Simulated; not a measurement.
## Al_Si (+1) in a 54-atom cell of SiC (F-43m)

One charge state (+1) of a substitutional impurity in SiC (F-43m), run in a cell of 54 host atoms with 1 Si taken out and 1 Al put in.

Calculated with an electronic-structure code; plane-wave PAW DFT, r2SCAN, HSE06 and PBE0; relaxation and single points of a defect supercell at fixed charge in a uniform background.

**1. The starting structure**

The cell holds 54 atoms: 26 Si, 27 C and 1 Al. Its edges and angles: a = 9.242 Å, b = 9.242 Å, c = 9.242 Å, α = 60.0°, β = 60.0°, γ = 60.0°. It derives from SiC (space group F-43m). Nearest the centre at fractional (0.333, 0.667, 0.667): Al35 at 0.00 Å, C30 at 1.89 Å, C34 at 1.89 Å, C36 at 1.89 Å, C18 at 1.89 Å, Si25 at 3.08 Å, Si23 at 3.08 Å, Si13 at 3.08 Å. The cell carries charge +1.

As a file:

```xyz
54
Lattice="0.0000 6.5349 6.5349 6.5349 0.0000 6.5349 6.5349 6.5349 0.0000" Properties=species:S:1:pos:R:3 pbc="T T T"
Si    0.0000    0.0000    0.0000
C     1.0891    1.0891    1.0891
Si    2.1783    2.1783    0.0000
C     3.2674    3.2674    1.0891
Si    4.3566    4.3566    0.0000
C     5.4457    5.4457    1.0891
Si    2.1783    0.0000    2.1783
C     3.2674    1.0891    3.2674
Si    4.3566    2.1783    2.1783
C     5.4457    3.2674    3.2674
Si    6.5349    4.3566    2.1783
C     7.6240    5.4457    3.2674
Si    4.3566    0.0000    4.3566
C     5.4457    1.0891    5.4457
Si    6.5349    2.1783    4.3566
C     7.6240    3.2674    5.4457
Si    8.7132    4.3566    4.3566
C     9.8023    5.4457    5.4457
Si    0.0000    2.1783    2.1783
C     1.0891    3.2674    3.2674
Si    2.1783    4.3566    2.1783
C     3.2674    5.4457    3.2674
Si    4.3566    6.5349    2.1783
C     5.4457    7.6240    3.2674
Si    2.1783    2.1783    4.3566
C     3.2674    3.2674    5.4457
Si    4.3566    4.3566    4.3566
C     5.4457    5.4457    5.4457
Si    6.5349    6.5349    4.3566
C     7.6240    7.6240    5.4457
Si    4.3566    2.1783    6.5349
C     5.4457    3.2674    7.6240
Si    6.5349    4.3566    6.5349
C     7.6240    5.4457    7.6240
Al    8.7132    6.5349    6.5349
C     9.8023    7.6240    7.6240
Si    0.0000    4.3566    4.3566
C     1.0891    5.4457    5.4457
Si    2.1783    6.5349    4.3566
C     3.2674    7.6240    5.4457
Si    4.3566    8.7132    4.3566
C     5.4457    9.8023    5.4457
Si    2.1783    4.3566    6.5349
C     3.2674    5.4457    7.6240
Si    4.3566    6.5349    6.5349
C     5.4457    7.6240    7.6240
Si    6.5349    8.7132    6.5349
C     7.6240    9.8023    7.6240
Si    4.3566    4.3566    8.7132
C     5.4457    5.4457    9.8023
Si    6.5349    6.5349    8.7132
C     7.6240    7.6240    9.8023
Si    8.7132    8.7132    8.7132
C     9.8023    9.8023    9.8023
```

Screening for the image-charge correction: ε∞ = 7.06, ε0 = 10.43, computed on the host (DFPT, PBEsol, on the r2SCAN cell), and a cell off the functional's own equilibrium shifts the ionic part.

The cell's shortest repeat is 9.2 Å.

**2. Geometry, r2SCAN**

Random displacements of about 0.05 Å break the site symmetry at the start, so that the relaxation can reach a distorted minimum if there is one. Forces are taken on a 2×2×2 shifted mesh. The cell holds 1 electron fewer than the neutral one, with a uniform background that keeps it neutral on the whole.

qp1.relax/input.yaml

```yaml
crystal:
  lattice:
    - [0.0, 2.17829624, 2.17829624]
    - [2.17829624, 0.0, 2.17829624]
    - [2.17829624, 2.17829624, 0.0]
  atoms:
    - { symbol: Si, position: [0.0, 0.0, 0.0] }
    - { symbol: C, position: [0.25, 0.25, 0.25] }
  supercell: [3, 3, 3]
  defects: [{ substitution: { at: 34, symbol: Al } }]
total_charge: 1
basis:
  ecutwfc: 500
  xc_grid: 2
hamiltonian:
  xc: r2scan
  pseudopotentials: { kind: paw, paw: { folder: soft_1 } }
kpoints:
  mp_grid: { grid: [2, 2, 2], shift: [0.5, 0.5, 0.5] }
scf:
  occupations: { method: fixed }
  max_iter: 60
output:
  forces: true
  charged_corrections:
    epsilon: 7.06
    static_epsilon: 10.43
    defect_position: [0.333333, 0.666667, 0.666667]
relax:
  f_tol: 0.02
  max_steps: 60
  random_displacement: { amplitude: 0.05, seed: 8509 }
checkpoint:
  write: "../qp1.relax.run"
  compress: false
  write_wavefunctions: true
  write_every: 100000
```

On the command line:

```
$ dft run input.yaml --threads 8 --pin off --max-ram 18841MiB --backend cpu --events-out ev --progress --plain --runs-dir out
```

Numbers of over 12 decimals in the logs are rounded to 6 here.

Log:

```text
[... repeated set-up lines and file paths are left out, and long positions are rounded to six places ...]
Engine: dft, aarch64-unknown-linux-gnu
Pseudopotentials: kind: paw
Pseudopotential: Si, paw, valence charge 4, recommended cutoff 500 eV (meta_gga), soft_1/Si.paw
Pseudopotential: C, paw, valence charge 4, recommended cutoff 500 eV (meta_gga), soft_1/C.paw
Pseudopotential: Al, paw, valence charge 3, recommended cutoff 500 eV (meta_gga), soft_1/Al.paw
Functional definition: r2SCAN
  parameter k0 = 0.174
  parameter k1 = 0.065
  parameter a1 = 4.9479
  exchange = r2scan_x(k0 = k0, k1 = k1, a1 = a1)
  correlation = r2scan_c
Crystal: 54 atoms, lattice volume = 558.142 Å³
Basis set: ecut = 500 eV, 14163 PW (Γ), exchange–correlation on 144×144×144 points (8 copies of the dense FFT grid, shifted against one another)
Bands: 161, of which v1, the nominal top of the filled ones, is band 107 counted from 1 (106 counted from 0)
Symmetry: 1 space group operations
k-points: 4 of 8 (time reversal used)
Non-local potential: Si, projectors of the file, l = 0: 2, l = 1: 2, l = 2: 1
Non-local potential: C, projectors of the file, l = 0: 2, l = 1: 2, l = 2: 1
Non-local potential: Al, projectors of the file, l = 0: 2, l = 1: 2, l = 2: 1
PAW form: soft (Blöchl's): semilocal exchange-correlation on the pseudo side does not see the compensation charge
PAW frozen core: Si, regenerated for the run's functional (the file was generated under x = pbe(κ = 0.804, μ = 0.219515), c = pbe(β = 0.066725))
PAW frozen core: C, regenerated for the run's functional (the file was generated under x = pbe(κ = 0.804, μ = 0.219515), c = pbe(β = 0.066725))
PAW frozen core: Al, regenerated for the run's functional (the file was generated under x = pbe(κ = 0.804, μ = 0.219515), c = pbe(β = 0.066725))
PAW one-centre angular grid: Si, 302 points (default); XC on 160 Gauss nodes
PAW one-centre angular grid: C, 302 points (default); XC on 219 of its mesh's 2255 points in the sphere
PAW one-centre angular grid: Al, 302 points (default); XC on 160 Gauss nodes
Initial density: superposition of atomic densities (chi_scale 0.1, normalization cell, long waves kept (reshape's long-wave potential 0.03 eV rms))
Initial wavefunctions: pseudopotential atomic-orbital guess
Functional: x = r2scan, c = r2scan; τ floored in thin density (d = 2e-4 eV/Å³)
SCF iter   1: F=—  HF=-24002.801516 eV  |F-HF|=—  |Δ(HF+E_count)|=         —  Δρ=1.34e-1  dr2=1.25e2  dr2_τ=1.37e1  ethr=3.10e-3  ⟨swp⟩=4.8  Hψ=2250  notcnv=0  defer=206
preconditioner: auto → Resta (q_TF=auto, 2.325 Å⁻¹)  ε∞=3.9  [insulator: Δε(μ)=0.017 eV  Ē_g=13.562 eV  n_scr=112 (ndim 8)  ℏωp=23.0 eV  f_vac=0.000  ε∞_Penn≈3.9]
SCF iter   2: F=—  HF=-23971.414978 eV  |F-HF|=—  |Δ(HF+E_count)|=    3.14e1  Δρ=4.92e-2  dr2=1.29e1  dr2_τ=1.41e0  ethr=3.10e-3  ⟨swp⟩=3.2  Hψ=1391  notcnv=0  defer=206
SCF iter   3: F=—  HF=-23972.076219 eV  |F-HF|=—  |Δ(HF+E_count)|=   6.61e-1  Δρ=1.91e-2  dr2=1.42e0  dr2_τ=6.32e-2  ethr=3.10e-3  ⟨swp⟩=2.0  Hψ=863  notcnv=0  defer=206
SCF iter   4: F=—  HF=-23972.421381 eV  |F-HF|=—  |Δ(HF+E_count)|=   3.45e-1  Δρ=7.74e-3  dr2=7.91e-1  dr2_τ=5.38e-2  ethr=6.66e-4  ⟨swp⟩=3.0  Hψ=810  notcnv=0  defer=208
SCF iter   5: F=—  HF=-23972.317776 eV  |F-HF|=—  |Δ(HF+E_count)|=   1.04e-1  Δρ=1.53e-3  dr2=1.82e-2  dr2_τ=1.09e-3  ethr=3.70e-4  ⟨swp⟩=3.0  Hψ=733  notcnv=0  defer=208
SCF iter   6: F=—  HF=-23972.317898 eV  |F-HF|=—  |Δ(HF+E_count)|=   1.23e-4  Δρ=6.50e-4  dr2=3.04e-3  dr2_τ=2.88e-4  ethr=8.50e-6  ⟨swp⟩=3.5  Hψ=868  notcnv=0  defer=208
SCF iter   7: F=—  HF=-23972.317874 eV  |F-HF|=—  |Δ(HF+E_count)|=   2.50e-5  Δρ=2.00e-4  dr2=2.65e-4  dr2_τ=2.28e-5  ethr=1.42e-6  ⟨swp⟩=2.2  Hψ=742  notcnv=0  defer=208
SCF iter   8: F=—  HF=-23972.317928 eV  |F-HF|=—  |Δ(HF+E_count)|=   5.43e-5  Δρ=7.77e-5  dr2=5.80e-5  dr2_τ=4.16e-6  ethr=1.24e-7  ⟨swp⟩=2.0  Hψ=821  notcnv=0  defer=208
SCF iter   9: F=-23972.317925 eV  HF=-23972.317926 eV  |F-HF|=7.84e-7  |Δ(HF+E_count)|=   2.12e-6  Δρ=2.46e-5  dr2=3.70e-6  dr2_τ=2.57e-7  ethr=4.67e-9  ⟨swp⟩=3.2  Hψ=2202  notcnv=0
SCF 1 converged in 9 iterations: F = -23972.317925 eV  dr2 = 3.70e-6
  greatest PAW one-centre occupation: 0.670 electrons in one spin orbital (limit 2), on the C atom at site 17 (counted from 0), in its partial waves of l = 0
relax step   1: F+E_penalty+E_count = -23972.31792487 eV  Δ(F+E_penalty+E_count) = +0.000e0 eV  max|allowed force component| = 3.293e0 eV/Å  Δτ_max = 0.0000 Å  (9 SCF iters, dr2 threshold 1.00e-5 eV, accepted)
[... the SCF cycles and remarks between the steps are left out from here to the last step ...]
relax step   2: F+E_penalty+E_count = -23974.05092982 eV  Δ(F+E_penalty+E_count) = -1.733e0 eV  max|allowed force component| = 1.643e0 eV/Å  Δτ_max = 0.0810 Å  (6 SCF iters, dr2 threshold 1.00e-4 eV, accepted)
relax step   3: F+E_penalty+E_count = -23974.62936246 eV  Δ(F+E_penalty+E_count) = -5.784e-1 eV  max|allowed force component| = 1.759e-1 eV/Å  Δτ_max = 0.0722 Å  (6 SCF iters, dr2 threshold 1.00e-4 eV, accepted)
relax step   4: F+E_penalty+E_count = -23974.61047271 eV  Δ(F+E_penalty+E_count) = +1.889e-2 eV  max|allowed force component| = 4.074e-1 eV/Å  Δτ_max = 0.0323 Å  (7 SCF iters, dr2 threshold 1.93e-6 eV, rejected (line search))
SCF iter   1: F=—  HF=-23974.638008 eV  |F-HF|=—  |Δ(HF+E_count)|=         —  Δρ=1.42e-3  dr2=1.31e-2  dr2_τ=6.73e-3  ethr=5.40e-5  ⟨swp⟩=5.0  Hψ=1273  notcnv=0  defer=206
SCF iter   2: F=—  HF=-23974.636482 eV  |F-HF|=—  |Δ(HF+E_count)|=   1.53e-3  Δρ=7.79e-4  dr2=4.24e-3  dr2_τ=2.50e-4  ethr=6.14e-6  ⟨swp⟩=3.0  Hψ=980  notcnv=0  defer=208
SCF iter   3: F=—  HF=-23974.635929 eV  |F-HF|=—  |Δ(HF+E_count)|=   5.53e-4  Δρ=4.82e-4  dr2=1.80e-3  dr2_τ=1.19e-4  ethr=1.98e-6  ⟨swp⟩=2.0  Hψ=668  notcnv=0  defer=206
SCF iter   4: F=—  HF=-23974.635697 eV  |F-HF|=—  |Δ(HF+E_count)|=   2.32e-4  Δρ=9.95e-5  dr2=4.69e-5  dr2_τ=9.04e-6  ethr=8.43e-7  ⟨swp⟩=2.2  Hψ=737  notcnv=0  defer=206
SCF iter   5: F=—  HF=-23974.635507 eV  |F-HF|=—  |Δ(HF+E_count)|=   1.89e-4  Δρ=4.77e-5  dr2=8.68e-6  dr2_τ=4.10e-7  ethr=2.19e-8  ⟨swp⟩=2.0  Hψ=815  notcnv=0  defer=191
SCF iter   6: F=—  HF=-23974.635511 eV  |F-HF|=—  |Δ(HF+E_count)|=   3.59e-6  Δρ=2.18e-5  dr2=4.71e-6  dr2_τ=2.95e-7  ethr=4.05e-9  ⟨swp⟩=2.0  Hψ=794  notcnv=0  defer=191
SCF iter   7: F=—  HF=-23974.635511 eV  |F-HF|=—  |Δ(HF+E_count)|=   1.26e-7  Δρ=4.81e-6  dr2=1.87e-7  dr2_τ=1.54e-8  ethr=2.20e-9  ⟨swp⟩=2.2  Hψ=690  notcnv=0  defer=191
SCF iter   8: F=-23974.635511 eV  HF=-23974.635511 eV  |F-HF|=3.87e-9  |Δ(HF+E_count)|=   2.06e-8  Δρ=1.32e-6  dr2=7.54e-9  dr2_τ=4.00e-10  ethr=4.67e-11  ⟨swp⟩=4.8  Hψ=1948  notcnv=0
SCF 5 converged in 8 iterations: F = -23974.635511 eV  dr2 = 7.54e-9
relax step   5: F+E_penalty+E_count = -23974.63551054 eV  Δ(F+E_penalty+E_count) = -6.148e-3 eV  max|allowed force component| = 1.402e-2 eV/Å  Δτ_max = 0.0104 Å  (8 SCF iters, accepted)
NSCF: frozen V_eff on 4 k-points
the band table was solved once a step of the walk had ended and its energy, with any forces and stress, was formed, with the checks that follow a solve (3836 applications of the Hamiltonian). They found nothing against the state; [...]
iter 1 solved again at ethr=3.56e-12 eV; its pass at ethr=3.10e-3 eV (dr2=7.61e-9 eV) is discarded
SCF iter   1: F=—  HF=-23974.635511 eV  |F-HF|=—  |Δ(HF+E_count)|=         —  Δρ=1.32e-6  dr2=7.54e-9  dr2_τ=4.00e-10  ethr=3.56e-12  ⟨swp⟩=1.0  Hψ=1800  notcnv=0
SCF iter   2: F=-23974.635511 eV  HF=-23974.635511 eV  |F-HF|=1.72e-9  |Δ(HF+E_count)|=   3.34e-9  Δρ=7.96e-7  dr2=2.76e-9  dr2_τ=7.86e-11  ethr=3.53e-12  ⟨swp⟩=3.0  Hψ=1349  notcnv=0
SCF 6 converged in 2 iterations: F = -23974.635511 eV  dr2 = 2.76e-9
NSCF: frozen V_eff on 4 k-points
the band table was solved once a step of the walk had ended and its energy, with any forces and stress, was formed, with the checks that follow a solve (2420 applications of the Hamiltonian). They found nothing against the state; [...]
SCF converged after 2 iterations
Free energy (F): -23974.635511 eV
Harris-Foulkes:  -23974.635511 eV  (|F-HF|=1.72e-9)
Internal energy: -23974.635511 eV  (E = F + TS)
E sigma→0 (E₀):  -23974.635511 eV
Fermi energy:    9.307071 eV
--- Per-component energies (eV) ---
  E_band       = 668.846305
  E_kinetic    = 3572.976831
  E_local      = -2576.939577  (includes V_loc(G=0)·N_el)
  E_nonlocal   = 1176.607997
  E_hartree    = 874.149742
  E_xc         = -2709.285182
  E_vxc        = -3144.362364  (∫ρ·V_xc dr)
  E_paw        = -16693.849526  (= ΣΔE_a)
  E_vpaw       = -254.123380  (= ΣTr[D̂ρ^β])
  E_aug_tail   = 0.000380  (compensation charges beyond the density's cutoff)
  E_vtau       = 146.386931  (kinetic-family band-sum trace: ∫τ·v_τ [+ j·A + Jᵃ·Aᵃ] dr)
  E_ewald      = -7615.579912
  E_core_change = -2.716264  (= ΣΔE_core)
  E_smearing   = -0.000000  (= −TS)
  E_closure    = -0.000000  (closes the sum)
  E_deformation_potential = 18.074162  (in the stress; not in F)
  Σ components = -23974.635511   (vs F -23974.635511, Δ=0.00e0)
--- Forces (eV/Å), atoms counted from 1 ---
  atom   1  Si    -0.00238632    -0.00064674     0.00171283
  atom   2  C     -0.00229599     0.00245985     0.00603222
  [... 2 atoms left out ...]
  atom   5  Si     0.00151060     0.00126817     0.00440565
  [... 7 atoms left out ...]
  atom  13  Si    -0.00018131     0.01166836    -0.00088775
  [... 4 atoms left out ...]
  atom  18  C      0.00659802    -0.00761301     0.00281266
  [... 4 atoms left out ...]
  atom  23  Si     0.00110476    -0.00076848    -0.00025327
  [... 6 atoms left out ...]
  atom  30  C     -0.00919014     0.00820217    -0.00100546
  atom  31  Si     0.00034726    -0.00206252     0.00242388
  [... 2 atoms left out ...]
  atom  34  C     -0.00112466    -0.00710589     0.00897096
  atom  35  Al     0.00757369     0.00704871     0.00768034
  atom  36  C     -0.00992711    -0.00883209    -0.00272694
  [... 16 atoms left out ...]
  atom  53  Si     0.00373464    -0.00859280    -0.00057261
  [... 1 atom left out ...]
  max |Σ_I F_I| component: 7.90e-3 eV/Å
--- Charged-cell corrections in eV (Makov–Payne, q = +1.000 e, ε = 10.430) ---
  F (periodic)     = -23974.635511  (uncorrected; the corrections below are reported, never added to it)
  E_corr1          = +0.242156  (monopole, q²α_M/2εL)
  F Makov-Payne    = -23974.393354  (F + E_corr1; no measured alignment; for a localised charge, not one spread in a band: unchecked)
  no potential alignment in this run, which stands beside a crystal: run the host's input off dft write-host-input, and read the two finished runs by dft place-levels (neither reads a slab, a wire or a sheet, whose cell leaves a vacuum)
--- Band table (eV) ---
  k-point 0: bands = ["-6.7071", "-5.6220", "-4.9601", "-4.9586", [... 153 left out ...] "17.9641", "17.9894", "18.0022", "18.2779"]
  k-point 1: bands = ["-6.3443", "-5.9725", "-5.6121", "-5.2931", [... 153 left out ...] "17.9320", "17.9564", "18.0047", "18.1006"]
  [... further k-points left out ...]
--- Relaxed structure (5 steps of the walk, 4 accepted, 0 SCFs on fresh bases) ---
  F+E_penalty+E_count = -23974.63551054 eV   max|allowed force component| = 1.402e-2 eV/Å
  atoms:
    - { symbol: Si, position: [-0.000458, 0.000158, -0.000167] }
    - { symbol: C, position: [0.082343, 0.083485, 0.083144] }
    [... 2 atoms left out ...]
    - { symbol: Si, position: [-4.399844200101842e-6, 0.000597, 0.666216] }
    [... 7 atoms left out ...]
    - { symbol: Si, position: [0.000174, 0.666425, 0.000286] }
    [... 4 atoms left out ...]
    - { symbol: C, position: [0.068417, 0.754438, 0.753943] }
    [... 4 atoms left out ...]
    - { symbol: Si, position: [0.333738, -0.001019, 0.667395] }
    [... 6 atoms left out ...]
    - { symbol: C, position: [0.418715, 0.404812, 0.753664] }
    - { symbol: Si, position: [0.333776, 0.667665, -0.001347] }
    [... 2 atoms left out ...]
    - { symbol: C, position: [0.418833, 0.754256, 0.403997] }
    - { symbol: Al, position: [0.333883, 0.666980, 0.666853] }
    - { symbol: C, position: [0.418252, 0.753411, 0.752943] }
    [... 16 atoms left out ...]
    - { symbol: Si, position: [0.664605, 0.667807, 0.667623] }
    [... 1 atom left out ...]
```

The job ended after 72 s (8 threads of Arm Neoverse V2, shared host; peak memory 2.8 GiB).

The steps of the relaxation:

| step | energy less that of the first step (eV) | largest force component (eV/Å) |
| --- | --- | --- |
| 1 | 0.0000 | 3.2933 |
| 2 | -1.7330 | 1.6429 |
| 3 | -2.3114 | 0.1759 |
| 4 | -2.2925 | 0.4074 |
| 5 | -2.3176 | 0.0140 |

Relaxation step 4 was tried and not accepted.

The atoms that moved most (Å, from the sites as typed, ahead of the random displacement, the mean shift of all atoms taken out):

| atom | dx | dy | dz | length |
| --- | --- | --- | --- | --- |
| C18 | 0.054 | -0.065 | -0.064 | 0.106 |
| C34 | -0.056 | -0.062 | 0.047 | 0.095 |
| C30 | -0.054 | 0.044 | -0.060 | 0.092 |
| C36 | 0.041 | 0.037 | 0.037 | 0.066 |
| Al35 | 0.003 | 0.012 | 0.010 | 0.016 |
| Si23 | -0.002 | 0.014 | 0.001 | 0.015 |
| Si31 | -0.003 | 0.001 | 0.014 | 0.014 |
| Si53 | 0.013 | 0.000 | -0.001 | 0.013 |

The largest force component ends at 0.0140 eV/Å, within the tolerance of 0.02 eV/Å. The energy fell by 2.32 eV, counted from the randomly displaced start.

Neighbours of Al35 at the end:

```csv
atom,distance (Å)
C36,1.938
C30,1.978
C34,1.984
C18,2.003
Si53,3.064
Si31,3.069
Si23,3.070
Si47,3.071
Si51,3.072
Si25,3.079
Si21,3.081
Si13,3.083
Si5,3.084
Si29,3.092
Si33,3.093
Si17,3.099
```

[end of part 1 of 2]

[Logs are printed without paths, hosts, clocks, repeated set-up lines and the standing remarks that a program may print on its own settings, such as how far it seeks lower states.]

[Hosts, paths, dates, database ids (printed as entryN), source tags and the programs' standing remarks are cut or masked in the printed files.]

[A defect's name tells the site on which it was built; relaxed atoms can leave that site.]

[For some hosts the program warned that the k-mesh of the response run may be too coarse for force constants and the static dielectric constant; such warnings are not shown here.]
